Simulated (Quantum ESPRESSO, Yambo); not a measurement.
# GeS (puckered monolayer (GeS type)): G0W0 with Yambo, start to end, part 2 of 2

Wanted: ground state, empty states, screening and self-energy for GeS (puckered monolayer (GeS type)).

Quantum ESPRESSO 7.5 and Yambo 5.3.0; PBE and many-body steps on it, plane waves. Known limits of the many-body steps: not at the basis limit; no spin-orbit coupling.

So far. Step 2 (Ground state): The gap is indirect, with the least direct gap 0.17 eV higher. Step 3 (Empty states on the mesh, 6×6×1 mesh, 92 bands): On this mesh the gap is 1.875 eV. The earlier step found 1.745 eV, so this mesh misses an edge.

### Step 5. Screening and self-energy, 6×6×1 mesh, 92 bands, screening to 88.4 eV

Now the one-shot GW correction: screening in the RPA, then the self-energy of the levels asked for.

This step: G0W0 on PBE, plane waves, norm-conserving pseudopotentials.

File gw1.in:

```
HF_and_locXC
gw0
dyson
ppa
em1d
rim_cut
rim_w
RandQpts= 3000000
RandGvec= 100 RL
CUTGeo= "slab z"
RandGvecW= 9 RL
EXXRLvcs= 116 Ry
VXCRLvcs= 464 Ry
Chimod= "HARTREE"
% BndsRnXp
 1 | 92 |
%
NGsBlkXp= 6.5 Ry
% LongDrXp
 1 | 1 | 0 |
%
% GbndRnge
 1 | 92 |
%
DysSolver= "n"
ExtendOut
PPAPntXp= 27.21138 eV
% QPkrange
 1 | 1 | 27 | 30 |
 3 | 3 | 27 | 30 |
%
```

Launch:

```console
OMP_NUM_THREADS=2 mpirun -n 4 yambo -F gw1.in -J gw1 -C gw1 > gw1.log
```

Output:

```text
 Yambo, version 5.3.0

 [02] CORE Variables Setup
 =========================

  [... cell, symmetries and grids as in the set-up ...]

  [02.05] Energies & Occupations
  ==============================

  [X] === General ===
  [X] Electronic Temperature                        :  0.000000  0.000000 [eV K]
  [X] Bosonic    Temperature                        :  0.000000  0.000000 [eV K]
  [X] Finite Temperature mode                       : no
  [X] El. density                                   :  0.24486E+24 [cm-3]
  [X] Fermi Level                                   : -0.330635 [eV]

  [X] === Gaps and Widths ===
  [X] Conduction Band Min                           :  1.874563 [eV]
  [X] Valence Band Max                              :  0.000000 [eV]
  [X] Filled Bands                                  :  28
  [X] Empty Bands                                   :   29   92
  [X] Direct Gap                                    :  1.916338 [eV]
  [X] Direct Gap localized at k                     :  1
  [X] Indirect Gap                                  :  1.874563 [eV]
  [X] Indirect Gap between kpts                     :  1  3
  [X] Last valence band width                       :  1.086881 [eV]
  [X] 1st conduction band width                     :  1.756516 [eV]

 [03] Transferred momenta grid and indexing
 ==========================================

 IBZ Q-points                                      :  16
 BZ  Q-points                                      :   36

 K/Q-points units:
 rlu = crystal or reduced units; cc = cartesian coordinates; iku = interal k-units

 Q [ 1]         [rlu]:  0.000000  0.000000  0.000000
 Q [ 2]         [rlu]:  0.000000  0.166667  0.000000
 Q [ 3]         [rlu]:  0.000000  0.333333  0.000000
 Q [ 4]         [rlu]:  0.000000 -0.500000  0.000000
 Q [ 5]         [rlu]:  0.166667  0.000000  0.000000
 Q [ 6]         [rlu]:  0.166667  0.166667  0.000000
 Q [ 7]         [rlu]:  0.166667  0.333333  0.000000
 Q [ 8]         [rlu]:  0.166667 -0.500000  0.000000
 Q [ 9]         [rlu]:  0.333333  0.000000  0.000000
 Q [10]         [rlu]:  0.333333  0.166667  0.000000
     [... 4 further rows ...]
 Q [15]         [rlu]: -0.500000  0.333333  0.000000
 Q [16]         [rlu]: -0.500000 -0.500000  0.000000

 [04] Coloumb potential Random Integration (RIM)
 ===============================================

 Performing RIM of v_slab

  [04.01] RIM initialization
  ==========================

  * Diagonal components only detected *

  8 x (sBL volume)        :  0.035716 [a.u.]
  sBZ random points       :  3000000
  Points outside the sBZ  :  24001885
  RL volume               :  0.160720 [a.u.]
  Integrated volume       :  0.160708 [a.u.]

  [04.02] RIM integrals
  =====================

  Gamma point sphere radius             :  0.034594 [a.u.]
  Points outside the sphere             :  2398957
  [Int_sBZ(q=0) 1/q^2]*(Vol_sBZ)^(-1/3) =:  7.280419
                                 should be <:  7.795600

  Summary of Coulomb integrals for non-metallic bands |Q|[au] RIM/Bare

  Q [1] 0.100000E-4 0.933914 * Q [5] 0.124297 0.844629
  Q [2] 0.151236 0.974725 * Q [6] 0.195760 0.993962
  Q [9] 0.248594 0.984656 * Q [10] 0.290983 1.006091
  Q [3] 0.302471 1.024523 * Q [7] 0.327015 1.022117
  Q [13] 0.372891 1.005235 * Q [11] 0.391520 1.016398
  Q [14] 0.402393 1.008678 * Q [4] 0.453707 1.018249
  Q [8] 0.470425 1.016711 * Q [15] 0.480142 1.011071
  Q [12] 0.517348 1.013143 * Q [16] 0.587280 1.009420
  Non-periodic chartesian directions : none
  Optical renormalization            :  26.45617 [au]
  Polarizability dimension           : length

 [05] Coloumb potential CutOffslab
 =================================

 Cut directionsZ
 Slab Cutoff:Z
 Symmetry test passed : yes

 [06] Dipoles
 ============

  [06.01] Setup: observables and procedures
  =========================================

  [WARNING] [x,Vnl] slows the Dipoles computation. To neglect it rename the ns.kb_pp file

 [07] Dynamic Dielectric Matrix (PPA)
 ====================================

 [WR./gw1//ndb.pp]---------------------------------------------------------------
  Brillouin Zone Q/K grids (IBZ/BZ)                :   16   36   16   36
  RL vectors                                       :   38121 [WF]
  Coulomb cutoff potential                         : slab z
  Electronic Temperature                           :  0.000000 [K]
  Bosonic    Temperature                           :  0.000000 [K]
  PPA    diel. fun.  energies                      : Perdew, Burke & Ernzerhof(X)+Perdew, Burke & Ernzerhof(C)
  wavefunctions                                    : Perdew, Burke & Ernzerhof(X)+Perdew, Burke & Ernzerhof(C)
  Global Gauge                                     : length
  X matrix size                                    :   403
  X band range                                     :    1   92
  X e/h energy range                               : -1.000000 -1.000000 [eV]
  X Time ordering                                  : R
  X Hxc Kernel                                     : HARTREE
  X Drude frequency                                :  0.000000  0.000000
  X poles                                          :  100.0000 [o/o]
  RL vectors in the sum                            :   38121
  [r,Vnl] included                                 : yes
  Field direction                                  :  0.707107E-5  0.707107E-5   0.00000
  BZ energy Double Grid                            : no
  BZ energy DbGd points                            : 0
  BZ Q point size factor                           : -1.000000
  X Optical Averaged directions                    : none

 [08] Local Exchange-Correlation + Non-Local Fock
 ================================================

 [VXC] Plane waves :  260591
 [EXS] Plane waves :   32597

 QP @ state[ 1 ] K range:  1  1
 QP @ state[ 1 ] b range:  27  30
 QP @ state[ 2 ] K range:  3  3
 QP @ state[ 2 ] b range:  27  30

 [xc] Functional : Perdew, Burke & Ernzerhof(X)+Perdew, Burke & Ernzerhof(C)
 [xc] LIBXC used to calculate xc functional
  PP Number of Atomic Species                      :  2
  NLCC RL compoments                               :  260591
  PP Number of Atomic Species                      :  2
  NLCC RL compoments                               :  260591

 [xc] E_xc :  -50.62852 [Ha]
      E_xc :  -101.2570 [Ry]

  Local XC kind (lXC) : Perdew, Burke & Ernzerhof(X)+Perdew, Burke & Ernzerhof(C)
  Non-Local XC kind (nlXC) : Hartree-Fock

  Corrections @ K [1] :  [eV]
 <27|nlXC|27> = -16.01437  0.21175E-17 <27|lXC|27> = -13.33837  0.56645E-15
 <28|nlXC|28> = -15.36459 -0.43335E-17 <28|lXC|28> = -13.19139  0.000000
 <29|nlXC|29> = -5.621513 -0.10353E-17 <29|lXC|29> = -9.160778 -0.18882E-15
 <30|nlXC|30> = -6.517714 -0.17731E-18 <30|lXC|30> = -10.77770 -0.23602E-16

  Corrections @ K [3] :  [eV]
 <27|nlXC|27> = -14.83252  0.14445E-16 <27|lXC|27> = -12.59590  0.14161E-15
 <28|nlXC|28> = -14.82115 -0.69355E-19 <28|lXC|28> = -12.58721 -0.37763E-15
 <29|nlXC|29> = -6.909511  0.91694E-18 <29|lXC|29> = -10.63980 -0.51630E-17
 <30|nlXC|30> = -6.311078  0.26267E-17 <30|lXC|30> = -10.30280  0.000000

 [09] Dyson equation: Newton solver
 ==================================

  [09.01] RIM-W interpolation
  ===========================

  [WARNING] RIM-W works only for 2D semiconductors with slab cutoff
  Found compatible q grid: 2D
  q_min[ 1 ]:  0.166667  0.000000  0.000000 [rlu]
   0.166667  0.000000  0.000000 [iku]
  q_min[ 2 ]:  0.000000  0.166667  0.000000 [rlu]
   0.000000  0.166667  0.000000 [iku]
  G-vectors :   9
  G-vectors loaded:   83
  Number of interpolated frequencies:  2

  Evaluating coefficients q = 0
  Evaluating coefficients q = 0

  [09.02] RIM-W integrals
  =======================

  8 x (sBL volume)        :  0.035716 [a.u.]
  sBZ random points       :  3000000
  Points outside the sBZ  :  24001885
  RL volume               :  0.160720 [a.u.]
  Integrated volume       :  0.160708 [a.u.]

  [09.03] RIM integrals
  =====================

  Comparison between head Wc = W - v averages: < Wc > [au] RIM-W/RIM

   < -Wc [Q = 1] > 0.268379E-1 0.266248E-4 * < -Wc [Q = 2] > 0.005485 0.005357
   < -Wc [Q = 3] > 0.001121 0.001103 * < -Wc [Q = 4] > 0.396701E-3 0.392570E-3
   < -Wc [Q = 5] > 0.007163 0.007146 * < -Wc [Q = 6] > 0.003066 0.002946
   < -Wc [Q = 7] > 0.900271E-3 0.884246E-3 * < -Wc [Q = 8] > 0.354236E-3 0.350734E-3
   < -Wc [Q = 9] > 0.001716 0.001703 * < -Wc [Q = 10] > 0.001173 0.001152
   < -Wc [Q = 11] > 0.545183E-3 0.535169E-3 * < -Wc [Q = 12] > 0.262043E-3 0.259248E-3
   < -Wc [Q = 13] > 0.640896E-3 0.636666E-3 * < -Wc [Q = 14] > 0.521027E-3 0.516674E-3
   < -Wc [Q = 15] > 0.315915E-3 0.312172E-3 * < -Wc [Q = 16] > 0.177100E-3 0.174866E-3

  Comparison between head Wc = W - v averages: < Wc > [au] RIM-W/RIM

   < -Wc [G = 1,G`=0] > 0.268379E-1 0.266248E-4 * < -Wc [G = 2,G`=0] >-0.001007 0.000000
   < -Wc [G = 3,G`=0] >-0.001007 0.000000 * < -Wc [G = 4,G`=0] >-0.999284E-5  0.00000
   < -Wc [G = 5,G`=0] >-0.999294E-5  0.00000 * < -Wc [G = 6,G`=0] > 0.841374E-4  0.00000
   < -Wc [G = 7,G`=0] > 0.841378E-4  0.00000 * < -Wc [G = 8,G`=0] >-0.80876E-10  0.0000
   < -Wc [G = 9,G`=0] >-0.99114E-10  0.0000

 [10] G0W0 (W PPA)
 =================

 [  GW  ] Bands range     :    1   92
 [GW/PPA] G damping       :  0.100000 [eV]

 QP @ state[ 1 ] K range:  1  1
 QP @ state[ 1 ] b range:  27  30
 QP @ state[ 2 ] K range:  3  3
 QP @ state[ 2 ] b range:  27  30

  Sc/G bands                                       :    1   92
  Sc/G damping                                     :  0.100000 ev
  Sc bands terminator                              : no
  Sx RL components                                 :   32597

  QP @ state[ 1 ] K range                          :  1  1
  QP @ state[ 1 ] b range                          :  27  30
  QP @ state[ 2 ] K range                          :  3  3
  QP @ state[ 2 ] b range                          :  27  30
  GF energies kind                                 : Perdew, Burke & Ernzerhof(X)+Perdew, Burke & Ernzerhof(C)
  GF WF`s kind                                     : Perdew, Burke & Ernzerhof(X)+Perdew, Burke & Ernzerhof(C)
  Xs energies kind                                 : Perdew, Burke & Ernzerhof(X)+Perdew, Burke & Ernzerhof(C)
  Xs WF`s kind                                     : Perdew, Burke & Ernzerhof(X)+Perdew, Burke & Ernzerhof(C)

 [14] Game Over & Game summary
```

This step gave:

```yaml
g0w0_gap_on_the_points_computed: 3.181 eV
starting_gap_on_the_mesh: 1.875 eV
k_of_the_valence_top: 0, 0, 0
k_of_the_conduction_bottom: 0, 0, 0
least_direct_g0w0_gap_on_the_computed_points: 3.181 eV
z_at_the_valence_top: 0.7551
z_at_the_conduction_bottom: 0.7905
```

The gap on the mesh goes from 1.87 eV to 3.18 eV, a correction of +1.31 eV. The start differs from the 1.75 eV found before because the two sample other k points.

Limits: finite bands, cutoff and mesh; no spin-orbit coupling. v1 is the top filled band, c1 the lowest empty one. The levels before and after the correction (eV, zero at the valence-band top of each column):

```tsv
	conduction bottom	valence top
Kohn-Sham	1.87	0.00
G0W0	3.18	0.00
```

```tsv
	level	energy (eV)
Kohn-Sham	Γ v2	-1.423
Kohn-Sham	Γ v1	0.000
Kohn-Sham	Γ c1	1.916
Kohn-Sham	Γ c2	3.002
G0W0	Γ v2	-1.415
G0W0	Γ v1	0.000
G0W0	Γ c1	3.181
G0W0	Γ c2	4.455
```

### Step 6. Where the time went

Times are wall times on the hardware named with each run, good to a factor of about two.

```tsv
step	time	memory (GiB)
ground state	72 s	2.7
empty states on the mesh	50 s	1.7
```

### Step 7. Results

```
PBE gap                              : 1.75 eV, indirect
G0W0 gap on the mesh                 : 3.18 eV
G0W0 gap over the zone (rigid shift) : 3.05 eV
GW settings                          : 6×6×1 mesh, 92 bands, screening to 88.4 eV, Godby-Needs plasmon pole
known limits                         : not at the basis limit; no spin-orbit coupling
```

What this shows: G0W0 moves the gap on the mesh from 1.87 eV to 3.18 eV (+1.31 eV), with Z of 0.76 and 0.79 at the edges. The mesh misses the band edges by 0.13 eV in all; a rigid shift gives 3.05 eV for the zone. Only 2 of the mesh's irreducible points were corrected, so a valley elsewhere could overtake. The dearest step here is «screening and self-energy». Bands and cutoff are finite, so the gap is not at the basis limit. The miss can reach some tenths of an eV and take either sign; the mesh is an error of its own. In the G0W0 run levels were corrected at 2 k points alone, so a gap called «on the mesh» is the least over those, and an edge elsewhere would be missed. A denser mesh or path gives a starting gap of 1.75 eV: the GW mesh misses a band edge, so its gaps are not the fundamental one. The many-body steps are scalar-relativistic: spin-orbit coupling is not in them.

[Paths, hosts, dates, memory and timing lines, banners, echoed tables and standing remarks are left out of the program output.]

[Logs are printed without paths, hosts, clocks, repeated set-up lines and the standing remarks that a program may print on its own settings, such as how far it seeks lower states.]

[Runs of the session that timed out or met a known fault of the program may be left out.]

[Hosts, paths, dates, database ids (printed as entryN), source tags and the programs' standing remarks are cut or masked in the printed files.]
